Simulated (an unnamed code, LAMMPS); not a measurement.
# How settings change the result for amorphous Al2O3 (155 atoms), part 2 of 2

One fixed geometry of amorphous Al2O3 (155 atoms) is solved on a ladder of settings. A setting counts as converged where the r.m.s. difference of forces stays under 1 % of the r.m.s. force.

unnamed code; Kohn-Sham DFT, PBE, PAW (set soft_2), plane waves.

The cell: 62 Al and 93 O. The quench rate of 20 K/ps is many orders above laboratory rates. The starting topology of bonds comes from the classical model. Only the Γ point is sampled in the main run, in a cell whose shortest periodic width is 12 Å.

So far. Step 7 (Functional HSE06): Forces differ from the reference by 94 meV/Å r.m.s., 22 % of their size; the pressure by -5.2 GPa and the gap by +1.6 eV. It took 3.7 min and 16 cycles; the reference's time can't be set against it, since the two runs asked for unlike analyses. Step 8 (A run with a doubtful setting): The change made on purpose: crystal.atoms[86].position = [0.49239741, 0.2876, 0.02209].

## (10) What the reference run shows

The comparisons rest on this run, so its electronic structure is set out here.

Neighbours are counted within 2.23 Å (O-Al).

Length of the force by element and coordination:

| element | coordination | atoms | mean length of the force (eV/Å) | spread | least | most |
| --- | --- | --- | --- | --- | --- | --- |
| Al | all | 62 | 0.529 | 0.273 | 0.106 | 1.24 |
| Al | 4 | 52 | 0.508 | 0.254 | 0.131 | 1.24 |
| Al | 5 | 10 | 0.638 | 0.335 | 0.106 | 1.16 |
| O | all | 93 | 0.757 | 0.344 | 0.159 | 1.74 |
| O | 2 | 23 | 0.946 | 0.350 | 0.345 | 1.74 |
| O | 3 | 68 | 0.697 | 0.320 | 0.159 | 1.67 |
| O | 4 | 2 | 0.600 | 0.245 | 0.354 | 0.845 |

Löwdin charges by element and coordination (they lack the spilled electrons, 0.041 e an atom on average):

| element | coordination | atoms | mean charge (e) | spread | least | most |
| --- | --- | --- | --- | --- | --- | --- |
| Al | all | 62 | 1.38 | 0.0266 | 1.30 | 1.44 |
| Al | 4 | 52 | 1.38 | 0.0204 | 1.33 | 1.44 |
| Al | 5 | 10 | 1.34 | 0.0211 | 1.30 | 1.37 |
| O | all | 93 | -0.850 | 0.0185 | -0.894 | -0.796 |
| O | 2 | 23 | -0.873 | 0.0154 | -0.894 | -0.844 |
| O | 3 | 68 | -0.843 | 0.0112 | -0.863 | -0.796 |
| O | 4 | 2 | -0.816 | 0.002 | -0.818 | -0.814 |

Density of states as counts of states in windows of 1 eV (from the Fermi level), total and the larger projections:

| from (eV) | to (eV) | total | O p | Al p | Al s |
| --- | --- | --- | --- | --- | --- |
| -10 | -9 | 0.0 | 0.0 | 0.0 | 0.0 |
| -9 | -8 | 1.1 | 0.8 | 0.1 | 0.2 |
| -8 | -7 | 49.6 | 37.5 | 3.4 | 7.5 |
| -7 | -6 | 57.5 | 44.4 | 6.5 | 5.0 |
| -6 | -5 | 82.2 | 66.7 | 10.1 | 3.1 |
| -5 | -4 | 93.4 | 80.7 | 9.1 | 1.6 |
| -4 | -3 | 99.7 | 90.9 | 5.8 | 0.7 |
| -3 | -2 | 96.0 | 90.3 | 3.3 | 0.4 |
| -2 | -1 | 65.2 | 61.9 | 2.0 | 0.1 |
| -1 | 0 | 11.8 | 11.2 | 0.4 | 0.0 |
| 0 | 1 | 1.5 | 1.4 | 0.1 | 0.0 |
| 1 | 2 | 0.0 | 0.0 | 0.0 | 0.0 |
| 2 | 3 | 2.0 | 0.0 | 0.1 | 1.2 |
| 3 | 4 | 0.1 | 0.0 | 0.0 | 0.0 |
| 4 | 5 | 12.1 | 1.6 | 4.2 | 3.1 |

With fixed occupations the program's Fermi level is the highest filled level; weight inside the gap is the broadening of levels at its edges.

Between -21 and -10 eV lie 186 more states.

The levels nearest the highest filled one (over half full), pooled over k-points and spins:

| level less the highest filled one (eV) | occupation |
| --- | --- |
| -0.974 | 2 |
| -0.799 | 2 |
| -0.683 | 2 |
| -0.268 | 2 |
| -0.254 | 2 |
| 0 | 2 |
| 2.72 | 0 |
| 4.09 | 0 |
| 4.23 | 0 |
| 4.28 | 0 |
| 4.42 | 0 |
| 4.57 | 0 |

ELF in the ab plane at fractional z = 0.007, with atoms of Al and O within 0.2 Å of it. It is the smooth field of the valence electrons, not physical close to the nuclei.

Values, 13 rows by 16 columns, each cell a mean:
```
0.09 0.10 0.08 0.09 0.49 0.73 0.42 0.05 0.24 0.23 0.08 0.59 0.79 0.62 0.11 0.09
0.10 0.38 0.25 0.09 0.68 0.70 0.64 0.28 0.73 0.73 0.25 0.37 0.67 0.47 0.10 0.08
0.43 0.04 0.07 0.09 0.17 0.33 0.28 0.28 0.69 0.67 0.27 0.38 0.44 0.11 0.24 0.60
0.57 0.23 0.69 0.59 0.12 0.61 0.77 0.43 0.10 0.08 0.27 0.73 0.72 0.45 0.38 0.77
0.09 0.27 0.76 0.75 0.20 0.56 0.74 0.42 0.06 0.05 0.12 0.56 0.59 0.21 0.07 0.23
0.09 0.17 0.23 0.21 0.39 0.35 0.17 0.26 0.57 0.47 0.09 0.11 0.13 0.03 0.01 0.02
0.13 0.45 0.20 0.38 0.73 0.72 0.35 0.46 0.69 0.75 0.18 0.22 0.25 0.08 0.21 0.11
0.08 0.26 0.10 0.16 0.58 0.61 0.24 0.17 0.42 0.36 0.14 0.16 0.07 0.36 0.73 0.43
0.57 0.77 0.42 0.08 0.16 0.08 0.31 0.71 0.69 0.19 0.63 0.74 0.40 0.21 0.44 0.19
0.32 0.63 0.24 0.07 0.34 0.31 0.36 0.73 0.74 0.22 0.50 0.70 0.34 0.07 0.08 0.05
0.15 0.12 0.23 0.38 0.20 0.07 0.11 0.32 0.28 0.10 0.08 0.09 0.41 0.76 0.50 0.09
0.47 0.16 0.62 0.71 0.67 0.14 0.49 0.67 0.20 0.29 0.46 0.21 0.53 0.77 0.59 0.16
0.14 0.06 0.44 0.68 0.47 0.12 0.32 0.44 0.12 0.21 0.43 0.17 0.28 0.21 0.12 0.09
```
Columns run along a (12.3 Å), rows up along b (12.3 Å). Atoms in or near the plane, at fractional coordinates: Al at (0.11, 0.79), Al at (0.83, 0.28), Al at (0.18, 0.23), Al at (0.86, 0.82), Al at (0.02, 0.44), O at (0.55, 0.85), O at (0.48, 0.29), O at (0.33, 0.90), O at (0.31, 0.48), O at (0.54, 0.50), O at (0.75, 0.72).

Electrostatic potential energy in the ab plane at fractional z = 0.007, with atoms of Al and O within 0.2 Å of it. With pseudopotentials it is smooth inside the atoms' cores, unlike the true potential.

Ten even steps from '0' (-30 eV) to '9' (10 eV), each cell a mean:
```
99999999876678999999999988657999999
99999999985116999999999998203899999
99888899993003899953489999645656789
87555579998557777600049999875564589
85466468999987545742378889864675578
76455468999987555789999884245555766
88765668999962268899999950006888987
99997214899940059999999973258999999
99998535788986688899999888899999999
99999864468999988889999888999999999
99999764567899988755799999999999999
66788877741159999400289999999999987
55468999920029999610388999999999864
76468999984357899986556799999998755
55579999986554579985454689998886775
87668999985565466676454567876567888
98557666786555640027767523655655799
99975565578878861038999877746754789
99974576479999987567899999865556899
89986555689999975445789999986458888
67898853589999875444789887884127765
46899710058889876657888754577678644
57899852266678988889998545458998755
88999998765568999999998755578999887
```
Columns run along a (12.3 Å; values clipped at the 3rd and 97th percentile), rows up along b (12.3 Å). Atoms in or near the plane, at fractional coordinates: Al at (0.11, 0.79), Al at (0.83, 0.28), Al at (0.18, 0.23), Al at (0.86, 0.82), Al at (0.02, 0.44), O at (0.55, 0.85), O at (0.48, 0.29), O at (0.33, 0.90), O at (0.31, 0.48), O at (0.54, 0.50), O at (0.75, 0.72).

Mean Löwdin charges: Al +1.38, O -0.85 e (they miss 0.85 % of the electrons, so they add up to more than the cell's charge). The largest share in the top eV of filled states is O p (96 % of the projected weight), and in the lowest eV of empty states Al s (63 % of the projected weight).

## (11) Local order

Bonds and neighbours are counted at the geometry of the runs.

Density 2.85 g/cm³, 11.89 Å³ an atom.

Pair distribution functions g(r), in bins of 0.1 Å:

| r (Å) | total | O-O | O-Al | Al-Al |
| --- | --- | --- | --- | --- |
| 1.55 | 0.00 | 0.00 | 0.00 | 0.00 |
| 1.65 | 1.13 | 0.00 | 2.36 | 0.00 |
| 1.75 | 5.05 | 0.00 | 10.50 | 0.00 |
| 1.85 | 2.88 | 0.00 | 6.01 | 0.00 |
| 1.95 | 0.52 | 0.00 | 1.07 | 0.00 |
| 2.05 | 0.21 | 0.00 | 0.43 | 0.00 |
| 2.15 | 0.03 | 0.00 | 0.05 | 0.00 |
| 2.25 | 0.07 | 0.00 | 0.15 | 0.00 |
| 2.35 | 0.09 | 0.00 | 0.18 | 0.00 |
| 2.45 | 0.20 | 0.56 | 0.00 | 0.00 |
| 2.55 | 0.38 | 0.73 | 0.20 | 0.12 |
| 2.65 | 1.21 | 2.93 | 0.22 | 0.32 |
| 2.75 | 1.69 | 3.71 | 0.30 | 1.33 |
| 2.85 | 1.56 | 3.46 | 0.35 | 0.94 |
| 2.95 | 1.85 | 3.36 | 0.41 | 2.80 |
| 3.05 | 1.51 | 1.93 | 0.46 | 3.68 |
| 3.15 | 1.38 | 1.06 | 0.79 | 3.84 |
| 3.25 | 1.07 | 0.87 | 0.77 | 2.46 |
| 3.35 | 0.99 | 0.76 | 0.91 | 1.77 |
| 3.45 | 0.78 | 0.48 | 0.92 | 1.03 |
| 3.55 | 0.94 | 0.62 | 1.37 | 0.36 |
| 3.65 | 0.92 | 0.51 | 1.37 | 0.46 |
| 3.75 | 0.90 | 0.50 | 1.30 | 0.59 |
| 3.85 | 0.89 | 0.41 | 1.41 | 0.41 |
| 3.95 | 0.91 | 0.54 | 1.28 | 0.59 |
| 4.05 | 0.94 | 0.46 | 1.38 | 0.70 |
| 4.15 | 1.08 | 0.37 | 1.65 | 0.97 |
| 4.25 | 1.15 | 0.58 | 1.72 | 0.71 |
| 4.35 | 1.00 | 0.65 | 1.40 | 0.61 |
| 4.45 | 1.12 | 0.84 | 1.50 | 0.62 |
| 4.55 | 1.12 | 0.85 | 1.38 | 0.99 |
| 4.65 | 1.05 | 1.06 | 1.11 | 0.85 |
| 4.75 | 1.00 | 1.25 | 0.83 | 0.92 |
| 4.85 | 0.82 | 1.23 | 0.50 | 0.88 |
| 4.95 | 0.86 | 1.36 | 0.46 | 0.96 |
| 5.05 | 0.95 | 1.54 | 0.52 | 0.93 |
| 5.15 | 1.03 | 1.67 | 0.61 | 0.81 |
| 5.25 | 1.06 | 1.30 | 0.68 | 1.63 |
| 5.35 | 1.03 | 1.43 | 0.73 | 1.04 |
| 5.45 | 1.11 | 1.50 | 0.73 | 1.36 |
| 5.55 | 1.05 | 1.33 | 0.77 | 1.26 |
| 5.65 | 0.94 | 0.95 | 0.74 | 1.53 |
| 5.75 | 1.06 | 1.02 | 0.98 | 1.41 |
| 5.85 | 1.07 | 0.93 | 1.14 | 1.16 |

Bonds by pair of elements; cutoffs follow the first minimum of g(r), held within bounds set by covalent radii, and pairs that aren't listed don't count as bonded:

| pair A-B | cutoff (Å) | bonds | mean length (Å) | spread (Å) | shortest (Å) | B about A | A about B |
| --- | --- | --- | --- | --- | --- | --- | --- |
| O-Al | 2.23 | 258 | 1.79 | 0.085 | 1.64 | 2.77 | 4.16 |

How many atoms have how many bonded neighbours:

| element | mean | 2 | 3 | 4 | 5 |
| --- | --- | --- | --- | --- | --- |
| Al | 4.16 | 0 | 0 | 52 | 10 |
| O | 2.77 | 23 | 68 | 2 | 0 |

Oxygen atoms by the number of network formers (Si, P, Ge, B, Al, As, Ga) bound to them:

| network formers bound to O | O atoms | per cent |
| --- | --- | --- |
| 0 | 0 | 0 |
| 1 | 0 | 0 |
| 2 | 23 | 24.7 |
| 3 | 68 | 73.1 |
| 4 | 2 | 2.2 |

Network units: each former by its oxygen neighbours and how many of them bridge to another former:

| former | O neighbours | bridging O | atoms |
| --- | --- | --- | --- |
| Al | 4 | 4 | 52 |
| Al | 5 | 5 | 10 |

Rings of the network by King's shortest-path rule, up to 12 atoms, one path for each pair of neighbours; H, halogens, alkali and alkaline-earth atoms are left out, and the last column divides by all other atoms, bonded or not:

| ring size (atoms) | rings | per network atom |
| --- | --- | --- |
| 4 | 15 | 0.097 |
| 6 | 55 | 0.355 |
| 8 | 92 | 0.594 |
| 10 | 42 | 0.271 |
| 12 | 11 | 0.071 |

For some of the pairs, g(r) has its first main peak near 2.8 Å (O-O) and 1.8 Å (O-Al). By these cutoffs 84 % of Al atoms have 4 and 73 % of O atoms have 3 bonded neighbours. 25 % of the oxygens bridge two formers (Al) and 0 % are non-bridging; 73 % join three; 2 % join four. The commonest Al unit has 4 oxygens, 4 of them shared with other formers (52 of 62 atoms). Rings of 8 atoms are the most common (43 % of those counted); sizes run from 4 to 12, where the search stops.

Local excerpt of 10 atoms (numbers count through the whole input) about Al29, which has 5 bonded neighbours where the commonest count for Al is 4; x, y, z are measured from there.

| atom | x | y | z | distance (Å) | bonds | Löwdin charge (e) | Fx | Fy | Fz (eV/Å) |
| --- | --- | --- | --- | --- | --- | --- | --- | --- | --- |
| Al29 | 0.00 | 0.00 | 0.00 | 0.00 | 5 | 1.32 | -0.16 | -0.58 | -0.37 |
| O136 | -1.25 | -1.29 | 0.23 | 1.81 | 3 | -0.86 | -0.20 | 1.09 | 0.07 |
| O142 | -0.45 | 1.02 | 1.45 | 1.83 | 3 | -0.86 | 0.78 | -0.13 | -0.54 |
| O134 | 1.01 | -0.80 | -1.39 | 1.90 | 3 | -0.85 | 0.59 | 1.09 | 1.12 |
| O120 | 1.66 | -0.11 | 1.06 | 1.97 | 3 | -0.85 | -1.47 | 0.45 | -0.43 |
| O92 | -1.34 | 0.76 | -1.23 | 1.97 | 3 | -0.84 | 0.66 | 0.60 | 0.86 |
| O124 | 1.36 | 1.76 | -0.84 | 2.38 | 2 | -0.85 | -0.33 | -0.53 | 0.38 |
| Al33 | 2.35 | 0.42 | -1.32 | 2.72 | 4 | 1.38 | -0.09 | -0.09 | -0.02 |
| Al40 | 1.18 | 1.24 | 2.20 | 2.79 | 4 | 1.37 | 0.51 | 0.26 | 0.89 |
| Al55 | -2.82 | 0.06 | -0.56 | 2.87 | 5 | 1.34 | 0.53 | -0.35 | -0.54 |

The column of bonds counts only the pairs O-Al within 2.23 Å; other neighbours, such as metal atoms beside each other in a compound, aren't counted, and periodic images can show an atom twice.

## (12) Summary of results

```
free energy per atom                             : -556.7907 eV/atom
pressure                                         : 6.083 GPa
r.m.s. force component                           : 0.4307 eV/Å
gap (highest filled to lowest empty level) : 2.717 eV
wall time of the 6 DFT runs                      : 7.9 min
```

**Reading.** Tightening the reference moves its forces by 0.15 % with a cutoff of 600 eV and 0.32 % with the k-mesh 2×2×2, within the tolerance. Among the changes of functional, dispersion, potentials or spin set against this reference, functional HSE06 moves the forces most, by 94 meV/Å r.m.s. (22 %). The gap changes by +1.64 eV with HSE06.

Between filled and empty levels lie 2.72 eV (at Γ alone); a semilocal functional tends to put such gaps too low. In a disordered cell it changes from sample to sample, and tail or defect levels can set it. Counting bonds as in the table, 84 % of Al atoms have 4 and 73 % of O atoms have 3 bonded neighbours. 25 % of the oxygens bridge two formers (Al) and 0 % are non-bridging; 73 % join three; 2 % join four.

**Limits.** The geometry was minimised with a classical potential after classical dynamics and isn't relaxed at this level: its force components are 0.43 eV/Å r.m.s. The stress is far from hydrostatic: its diagonal is 7.7, 6.0, 4.5 GPa, compression counted positive. The pressure of 6.1 GPa belongs to a cell and atoms that aren't relaxed at this level.

Against the measurements quoted at the start:

| quantity | measured | this cell | difference | method of the measurement |
| --- | --- | --- | --- | --- |
| number of O about Al | 4.73 | 4.16 | -12.0 % | 27Al MAS NMR |

The cell differs from the measured neighbour counts by up to 12.0 %. The network comes from the model that made the cell; DFT did not move the atoms, so distances and counts test that model. Our coordination numbers hang on a cutoff, and experiments count neighbours in their own ways.

Measured cost of this study's runs, whether or not they are used above (Al2O3, 155 atoms), on shared hosts:

| program | run | level | k-mesh | cutoff | hardware | wall time |
| --- | --- | --- | --- | --- | --- | --- |
| unnamed code | SCF and DOS | PBE | 1×1×1 | 420 eV | 4 threads of AMD EPYC 9B45 (Zen 5) | 15 s |
| unnamed code | SCF and DOS | PBE | 2×2×2 | 420 eV | 4 threads of AMD EPYC 9B45 (Zen 5) | 2.3 min |
| unnamed code | SCF and DOS | PBE+D4 | 1×1×1 | 420 eV | 4 threads of AMD EPYC 9B45 (Zen 5) | 16 s |
| unnamed code | SCF and DOS | PBE | 1×1×1 | 600 eV | 4 threads of AMD EPYC 9B45 (Zen 5) | 21 s |
| unnamed code | SCF and DOS | HSE06 | 1×1×1 | 420 eV | 4 threads of AMD EPYC 9B45 (Zen 5) | 3.7 min |

[Logs are printed without paths, hosts, clocks, repeated set-up lines and the standing remarks that a program may print on its own settings, such as how far it seeks lower states.]

[Hosts, paths, dates, database ids (printed as entryN), source tags and the programs' standing remarks are cut or masked in the printed files.]
